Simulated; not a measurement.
# Phonon-limited resistivity of LuH2 (Fm-3m), part 2 of 4

How good a conductor is LuH2 (Fm-3m) when only phonons scatter, and how much computing does the answer need?

DFT PBEsol, scalar-relativistic, plane waves, PAW; PAW set soft_1.

So far. Step 2 (Relaxing cell and atoms): The largest force is now zero by symmetry and the largest stress component 0.027 GPa, small enough for phonons. The relaxed cell has a = 4.958 Å (conventional setting).

## (3) Lattice stability: q 2×2×2, k 6×6×6

Couplings are defined for a stable lattice alone, so phonons come first.

The input, input.yaml:

```yaml
crystal:
  lattice:
    - [0.0, 2.4790227639, 2.4790227639]
    - [2.4790227639, 0.0, 2.4790227639]
    - [2.4790227639, 2.4790227639, 0.0]
  atoms:
    - { symbol: Lu, position: [0.0, 0.0, 0.0] }
    - { symbol: H, position: [0.25, 0.25, 0.25] }
    - { symbol: H, position: [0.75, 0.75, 0.75] }
kpoints:
  mp_grid: { grid: [6, 6, 6] }
hamiltonian:
  xc: pbesol
  pseudopotentials: { kind: paw, paw: { folder: soft_1 }, xc_functional: pbe }
scf:
  occupations: { method: methfessel_paxton, width: 0.2 }
output:
  eigenvalues: true
phonons:
  method: dfpt
  qmesh: [2, 2, 2]
  temperatures: { t_max: 1000, t_step: 50 }
  qpath:
    path:
      - [[0.0, 0.0, 0.0], [0.5, 0.0, 0.5], [0.625, 0.25, 0.625]]
      - [[0.375, 0.375, 0.75], [0.0, 0.0, 0.0], [0.5, 0.5, 0.5], [0.5, 0.25, 0.75], [0.5, 0.0, 0.5]]
    npoints: 10
```

Command:

```sh
> dft run input.yaml --threads 4 --pin off --max-ram 12288MiB --backend cpu --events-out ev --progress --plain --runs-dir out
```

Numbers of over 12 decimals in the logs are rounded to 6 here.

The program printed:

```text
[...]
Crystal: 3 atoms, lattice volume = 30.470 Å³
Basis set: ecut = 420 eV, 609 PW (Γ), exchange–correlation on 48×48×48 points (8 copies of the dense FFT grid, shifted against one another)
Bands: 18, of which v1, the nominal top of the filled ones, is band 14 counted from 1 (13 counted from 0)
Symmetry: 48 space group operations
k-points: 16 of 216
[...]
SCF iter   1: F=—  HF=-14646.328074 eV  |F-HF|=—  |Δ(HF+E_count)|=         —  Δρ=9.14e-2  dr2=2.08e0  ethr=3.10e-3  ⟨swp⟩=5.1  Hψ=1665  notcnv=0
[...]
SCF iter  10: F=-14645.566629 eV  HF=-14645.566629 eV  |F-HF|=1.82e-12  |Δ(HF+E_count)|=  9.09e-12  S|Δr|=    0.00e0  Δρ=2.70e-8  dr2=9.93e-14  ethr=1.00e-12  ⟨swp⟩=6.5  Hψ=1490  notcnv=0
SCF 1 converged in 10 iterations: F = -14645.566629 eV  dr2 = 9.93e-14
[...]
phonons: the bands overlap, so this run is a metal and interpolates without the dipole-dipole term. If the crystal is really an insulator or semiconductor, its LO-TO splitting is missing
NSCF: frozen V_eff on 16 k-points
WARN: eigensolver did not converge in 3 slots of this pass, the one above among them; of largest residual over every band (k=9): 1 band(s) unlocked (lowest unlocked band 17, counted from 0; max residual 9.43e-5 eV among the unlocked bands, 9.43e-5 eV over every band); of lowest unlocked band (k=9): band 17
[...]
DFPT response loops at q = (0, 0, 0) (fractional): preconditioner auto → Kerker (q_TF=auto, 2.674 Å⁻¹) (partly filled bands, converged f_vac=0.000); β = 1.00, the filter's whole step (`scf.mixing.beta` (0.50) is not read by the response loops under this deck's `scf.mixing.preconditioner`; to damp them name `kerker` or `kerker_dos`, under which they read `scf.mixing.beta`, and type it under 1.00, their step now; both keys bind the ground state too); Broyden in place of MSR1
[...]
SCF converged after 10 iterations
Stability not checked: this state was not tested for a lower state beside it, because cold or Methfessel-Paxton smearing, or corrected tetrahedra, fill the levels in a way that the test cannot read (fill_not_monotonic; see scf.lower_state_search)
Free energy (F): -14645.566629 eV
[...]
Internal energy: -14645.566823 eV  (E = F + TS)
E sigma→0 (E₀):  -14645.566678 eV
Entropy (-TS):   0.000194 eV (0.065 meV/atom)
Fermi energy:    13.906828 eV
[...]
--- Band table (eV; the first three rows and the last of 16) ---
  k-point 0: bands = [... 10 lower, 9.0799, 9.0799, 13.4668, 15.1909, 15.1909, 15.1909, 18.1639, 18.1639]
  k-point 1: bands = [... 10 lower, 9.0583, 9.0806, 11.5887, 15.4998, 15.4998, 17.7787, 17.8560, 17.8560]
  k-point 2: bands = [... 10 lower, 9.0487, 9.0820, 10.2178, 15.4905, 15.4905, 18.5789, 18.5789, 19.1249]
  k-point 15: bands = [... 10 lower, 9.0445, 9.1783, 9.6525, 12.1859, 16.4812, 20.1038, 20.3641, 20.6498]
--- Phonons (Γ-DFPT): 2 representative perturbations + reference (Σ response iterations 7) ---
  ASR residual: 2.305e-5 → 0.000e0 eV/Å²; symmetrization residual: 2.891e-7 eV/Å²
  ASR residual per site (eV/Å²): 2.31e-5 1.08e-5 1.08e-5
  Γ frequencies (cm⁻¹): 0.00 0.00 0.00 982.67 982.67 982.67 1212.49 1212.49 1212.49
--- Phonons (arbitrary-q DFPT): 3 irreducible q on the 2×2×2 mesh ---
  q = [0.0000, 0.0000, 0.0000] (star 1, of the zone-centre solve; hermiticity 8.17e-8, symmetrization 4.63e-12): -0.00 -0.00 0.00 982.67 982.67 982.67 1212.49 1212.49 1212.49
  q = [0.0000, 0.0000, -0.5000] (star 4, 2 solved perturbations on 68 of 216 k-point pairs; hermiticity 3.38e-6, symmetrization 1.69e-6): 87.05 87.05 129.56 1021.07 1021.07 1044.22 1139.62 1139.62 1145.30
  q = [0.0000, -0.5000, -0.5000] (star 3, 4 solved perturbations in 152 linear systems a pass and spin channel, the states on 46 of 216 k-point pairs; hermiticity 1.81e-9, symmetrization 7.99e-10): 117.76 117.76 160.85 1036.72 1081.59 1081.59 1118.66 1118.66 1181.62
  sum rule: each row above includes the acoustic sum rule's correction from the zone centre's row sums; it moved no ω² by more than (1.71 cm⁻¹)²
  mesh force constants: q→R imaginary residual 1.38e-17; ASR residual 2.305e-5 → 0.000e0 eV/Å²; symmetrization residual 2.665e-15 eV/Å²
  interpolated dispersion: 62 rows × 9 modes
  density of states and harmonic sums: on the 22×22×22 q-mesh, interpolated from the force constants of a 2×2×2 supercell (no non-analytic term)
  largest difference from the sums on the solved wave vectors: F 7.25e-2 eV, S 1.05e-4 and C_V 3.22e-5 eV/K
  zero-point energy: 0.427219 eV/cell   skipped modes (ω ≤ 0): 3   left out of the sums: 3.13e-5 of the cell's modes: C_V's classical limit lies that fraction below 3 k_B per atom; for a crystal, a wire or a layer, F and S can be off by more, and a phonons.interpolated_qmesh denser along its periods is the remedy for the sampling
```

Elapsed: 7 s, on 4 threads of Arm Neoverse V1, shared host; peak memory 0.48 GiB.

Reading the cycles: dr2 is the Hartree energy of the density residual (eV), the measure of convergence; HF is the Harris–Foulkes estimate of the energy, which meets the free energy F at convergence.

Numbers from this step:

| Item | Value |
| --- | --- |
| zero point energy | 0.4272 eV/cell |
| share of imaginary modes in the plain interpolation between solved wavevectors | 0 |
| highest frequency, solved or plainly interpolated | 1212 cm⁻¹ |
| Debye temperature (second moment) | 1665 K |

Solved on the 2×2×2 mesh alone; all other wavevectors are interpolated. Phonon branches along the path, in cm⁻¹:

```
    point  branch 1  branch 2  branch 3  branch 4  branch 5  branch 6  branch 7  branch 8  branch 9
        Γ         0         0         0       983       983       983      1212      1212      1212
  halfway        85        85       118      1026      1026      1080      1122      1161      1161
        X       118       118       161      1037      1082      1082      1119      1119      1182
  halfway       116       119       157      1038      1079      1081      1117      1118      1176
        U       112       123       145      1041      1075      1081      1112      1116      1162
jump to K       112       123       145      1041      1075      1081      1112      1116      1162
  halfway        78        89       114      1020      1048      1054      1131      1140      1161
        Γ         0         0         0       983       983       983      1212      1212      1212
  halfway        66        66       104      1019      1019      1026      1162      1162      1168
        L        87        87       130      1021      1021      1044      1140      1140      1145
  halfway       101       115       133      1045      1050      1066      1118      1134      1137
        W       111       136       136      1050      1056      1095      1095      1142      1148
  halfway       115       122       153      1040      1072      1084      1111      1125      1170
        X       118       118       161      1037      1082      1082      1119      1119      1182
```

The phonon branches as a text plot (rows in cm⁻¹):

```
   1187 |******     ******       ************                ****
   1137 |    *********************          *********************
   1086 |      *****************                      ***********
   1036 |   ************************       **********************
    985 |****                    ***********
    935 |
    884 |
    834 |
    783 |
    733 |
    682 |
    632 |
    581 |
    530 |
    480 |
    429 |
    379 |
    328 |
    278 |
    227 |
    177 |         *******                                     ***
    126 |      ******************           *********************
     76 |  ******            ********     *************
     25 |***                        *******
         Γ           X  U|K            Γ         L        W     X
```

Lowest modes at the softest wavevector of the mesh. The modes at q = (0.000, 0.500, 0.000) (shares of kinetic energy by element, %):

```
mode  frequency (cm⁻¹)  Lu %  H %
   1              87.0   100    0
   2              87.0   100    0
   3             129.6   100    0
   4            1021.1     0  100
   5            1021.1     0  100
   6            1044.2     0  100
```

Displacements in mode 1 (87.0 cm⁻¹), the largest set to 1, in the home cell (x, y, z of the real part, then of the imaginary part):
```
Lu1  0.13  1.00  0.87  0.07  0.03 -0.04
H2   0.08  0.61  0.53  0.04  0.02 -0.03
H3  -0.08 -0.61 -0.53 -0.04 -0.02  0.03
```

Displacements in mode 6 (1044.2 cm⁻¹), the largest set to 1, in the home cell:
```
Lu1  0.00  0.00  0.00
H2   1.00 -1.00  1.00
H3  -1.00  1.00 -1.00
```

Among the solved wavevectors the lowest mode, translations apart, is 87 cm⁻¹, so these are real on this k mesh.

## (4) Electron–phonon run: q 2×2×2, k 6×6×6, scattering 8×8×8

The cheapest meshes give a first estimate and the cost of a run.

input.yaml: that of step 3 with these lines changed.

```diff
@@ -27 +27,6 @@
     npoints: 10
+  electrical_resistivity:
+    mesh: [8, 8, 8]
+    temperatures: [20.0, 50.0, 77.0, 100.0, 150.0, 200.0, 300.0, 400.0, 600.0, 800.0]
+  superconductivity: { mesh: [8, 8, 8], eliashberg_equations: false }
+  electron_occupations: "off"
```

The program printed:

```text
[...]
Crystal: 3 atoms, lattice volume = 30.470 Å³
Basis set: ecut = 420 eV, 609 PW (Γ), exchange–correlation on 48×48×48 points (8 copies of the dense FFT grid, shifted against one another)
Bands: 18, of which v1, the nominal top of the filled ones, is band 14 counted from 1 (13 counted from 0)
Symmetry: 48 space group operations
k-points: 16 of 216
[...]
SCF iter   1: F=—  HF=-14646.328074 eV  |F-HF|=—  |Δ(HF+E_count)|=         —  Δρ=9.14e-2  dr2=2.08e0  ethr=3.10e-3  ⟨swp⟩=5.1  Hψ=1665  notcnv=0
[...]
SCF iter  10: F=-14645.566629 eV  HF=-14645.566629 eV  |F-HF|=1.82e-12  |Δ(HF+E_count)|=  9.09e-12  S|Δr|=    0.00e0  Δρ=2.70e-8  dr2=9.93e-14  ethr=1.00e-12  ⟨swp⟩=6.5  Hψ=1490  notcnv=0
SCF 1 converged in 10 iterations: F = -14645.566629 eV  dr2 = 9.93e-14
[...]
SCF iter   1: F=—  HF=-14646.328074 eV  |F-HF|=—  |Δ(HF+E_count)|=         —  Δρ=9.14e-2  dr2=2.08e0  ethr=3.10e-3  ⟨swp⟩=5.1  Hψ=1665  notcnv=0
[...]
SCF iter  10: F=-14645.566629 eV  HF=-14645.566629 eV  |F-HF|=0.00e0  |Δ(HF+E_count)|=  1.09e-11  S|Δr|=    0.00e0  Δρ=2.69e-8  dr2=1.01e-13  ethr=1.00e-12  ⟨swp⟩=3.9  Hψ=870  notcnv=0
SCF 2 converged in 10 iterations: F = -14645.566629 eV  dr2 = 1.01e-13
[...]
SCF converged after 10 iterations
[...]
Free energy (F): -14645.566629 eV
[...]
Internal energy: -14645.566823 eV  (E = F + TS)
E sigma→0 (E₀):  -14645.566678 eV
Entropy (-TS):   0.000194 eV (0.065 meV/atom)
Fermi energy:    13.906828 eV
[...]
--- Band table (eV; the first three rows and the last of 16) ---
  k-point 0: bands = [... 10 lower, 9.0799, 9.0799, 13.4668, 15.1909, 15.1909, 15.1909, 18.1639, 18.1639]
  k-point 1: bands = [... 10 lower, 9.0583, 9.0806, 11.5887, 15.4998, 15.4998, 17.7787, 17.8560, 17.8560]
  k-point 2: bands = [... 10 lower, 9.0487, 9.0820, 10.2178, 15.4905, 15.4905, 18.5789, 18.5789, 19.1249]
  k-point 15: bands = [... 10 lower, 9.0445, 9.1783, 9.6525, 12.1859, 16.4812, 20.1038, 20.3641, 20.6498]
[...]
ASR residual: 2.268e-5 → 0.000e0 eV/Å²; symmetrization residual: 1.571e-8 eV/Å²
  ASR residual per site (eV/Å²): 2.27e-5 1.05e-5 1.05e-5
  Γ frequencies (cm⁻¹): 0.00 0.00 0.00 982.67 982.67 982.67 1212.49 1212.49 1212.49
--- Phonons (arbitrary-q DFPT): 3 irreducible q on the 2×2×2 mesh ---
[...]
interpolated dispersion: 62 rows × 9 modes
[...]
--- Electrical resistivity: potentials and phonons of a 2×2×2 supercell ---
  scattering by harmonic phonons alone, with no dipole-dipole term; scattering by other electrons, impurities, surfaces and spin disorder is left out, and so is spin–orbit coupling
  the resistivity is that of a variational response, whose dependence on the energy is improved iteratively
  at the Fermi level of each mesh (of a tensor a third of its trace):
           mesh   spin    states/(eV spin)  plasma energy (eV)         λ      λ_tr    ħω_log (meV)
          8×8×8                     0.2907              5.0602    0.2545    0.3246          25.925
          4×4×4                     0.3269              5.3765    0.2792    0.3605          27.302
  resistivity on the deck's mesh, µΩ·cm:
     T (K)       trace/3  mesh converged            xx            yy            zz    lowest order   relaxation time
     20.00     6.1336e-3              no     6.1336e-3     6.1336e-3     6.1336e-3       1.4841e-2         7.5903e-3
     50.00     5.3913e-1              no     5.3913e-1     5.3913e-1     5.3913e-1       7.7108e-1         5.0592e-1
     77.00      1.7074e0              no      1.7074e0      1.7074e0      1.7074e0        1.9558e0          1.4617e0
    100.00      2.7637e0              no      2.7637e0      2.7637e0      2.7637e0        2.9842e0          2.3107e0
    150.00      4.9020e0              no      4.9020e0      4.9020e0      4.9020e0        5.1321e0          4.0506e0
    200.00      6.9365e0              no      6.9365e0      6.9365e0      6.9365e0        7.2344e0          5.7217e0
    300.00      1.1168e1              no      1.1168e1      1.1168e1      1.1168e1        1.1695e1          9.2291e0
    400.00      1.5819e1              no      1.5819e1      1.5819e1      1.5819e1        1.6628e1          1.3123e1
    600.00      2.5837e1             yes      2.5837e1      2.5837e1      2.5837e1        2.7196e1          2.1580e1
    800.00      3.6071e1             yes      3.6071e1      3.6071e1      3.6071e1        3.7970e1          3.0254e1
  mean free path at 20 K (of a tensor a third of its trace): 25560 nm by what each carries, 22621 by the Fermi surface alone
[...]
the resistivity times a path that all electrons share, by the Fermi surface of the deck's mesh alone (a third of the trace): 1.387e-15 Ω·m²
  not converged in the mesh (λ; λ_tr; the resistivity at 20 K by 15.90 %; the resistivity at 50 K by 5.45 %; the resistivity at 77 K by 4.86 %; the resistivity at 100 K by 4.51 %; the resistivity at 150 K by 4.13 %; the resistivity at 200 K by 3.94 %; the resistivity at 300 K by 3.51 %; the resistivity at 400 K by 2.93 %): between neighbouring meshes, the two finest first, λ moves by 9.71 %, λ_tr by 11.04 % and the resistivity by up to 15.90 %; an estimate, no bound, puts it up to 1.1e-7 % above the Boltzmann equation's exact value after up to 5 iterations (at most 30 are made, fewer where the estimate is under 1.0e-6 % of each spin channel's own resistivity)
  vibrations of 8 cells: unjudged by the run; compare a larger repeat
  the changes of the potential over all sites missed a rigid shift's by 0.00 % (the site terms' by 0.10 %)
  between the force constants' wavevectors the phonons are obtained by Fourier interpolation alone: phonons.electron_occupations is off
--- Superconductivity: potentials and phonons of a 2×2×2 supercell ---
  pairing by harmonic phonons, in the closed forms alone; spin fluctuations are left out, and so is spin–orbit coupling
           mesh         λ    ħω_log (meV)  μ* declared at (meV)
          8×8×8    0.2545          25.925               71.348
          4×4×4    0.2792          27.302               73.788
  λ by the species' shares of the modes' patterns: Lu 0.1880, H 0.0665
  transition temperature on the deck's mesh (K), isotropic and anisotropic, restricted to the Fermi surface (FSR) and over the full bandwidth (FBW), and the last with the density of states resolved in a narrower window:
        μ*   McMillan   Allen–Dynes      iso. FSR      iso. FBW    aniso. FSR    aniso. FBW  narrow window
      0.08      0.079         0.080             -             -             -             -              -
      0.10      0.021         0.021             -             -             -             -              -
      0.12      0.003         0.003             -             -             -             -              -
      0.13      0.001         0.001             -             -             -             -              -
      0.14      0.000         0.000             -             -             -             -              -
      0.16      0.000         0.000             -             -             -             -              -
      0.20      0.000         0.000             -             -             -             -              -
  not judged without the Eliashberg equations: between neighbouring meshes, the two finest first, λ moves by 9.71 %
  vibrations of 8 cells: unjudged by the run; compare a larger repeat
[...]
```

Wall time 13 s (4 threads); peak memory 0.49 GiB; 43 s of CPU time.

This step gave:

```yaml
resistivity_at_300_k: 11.17 μΩ cm
coupling_constant_lambda: 0.2545
density_of_states_at_the_fermi_level: 0.2907 states/eV a spin and cell
log_mean_phonon_energy_omega_log: 25.92 meV
transport_coupling_constant_lambda_tr: 0.3246, 0.3246, 0.3246 (xx, yy, zz)
drude_plasma_energy: 5.06, 5.06, 5.06 eV (xx, yy, zz)
resistivity_times_mean_free_path: 13.87, 13.87, 13.87 × 10⁻¹⁶ Ω m² (xx, yy, zz)
second_moment_phonon_energy_omega: 71.35 meV
```

Resistivity, by row:

```
T (K)  ρ_xx (μΩ cm)      ρ_yy      ρ_zz  ρ by Ziman's lowest order, mean  ρ by relaxation times, mean  within 2 % of the coarser mesh
   20      0.006134  0.006134  0.006134                          0.01484                      0.00759                              no
   50        0.5391    0.5391    0.5391                           0.7711                       0.5059                              no
   77         1.707     1.707     1.707                            1.956                        1.462                              no
  100         2.764     2.764     2.764                            2.984                        2.311                              no
  150         4.902     4.902     4.902                            5.132                        4.051                              no
  200         6.936     6.936     6.936                            7.234                        5.722                              no
  300         11.17     11.17     11.17                            11.69                        9.229                              no
  400         15.82     15.82     15.82                            16.63                        13.12                              no
  600         25.84     25.84     25.84                             27.2                        21.58                             yes
  800         36.07     36.07     36.07                            37.97                        30.25                             yes
```

Some states were left unconverged by the eigensolver. By its own test the run is not converged in the mesh. λ = 0.255 and 11.2 μΩ cm at 300 K. By the run's own test λ moves by 10 % between its two finest scattering meshes.

(Continued in part 3 of 4.)

[Logs are printed without paths, hosts, clocks, repeated set-up lines and the standing remarks that a program may print on its own settings, such as how far it seeks lower states.]

[Hosts, paths, dates, database ids (printed as entryN), source tags and the programs' standing remarks are cut or masked in the printed files.]
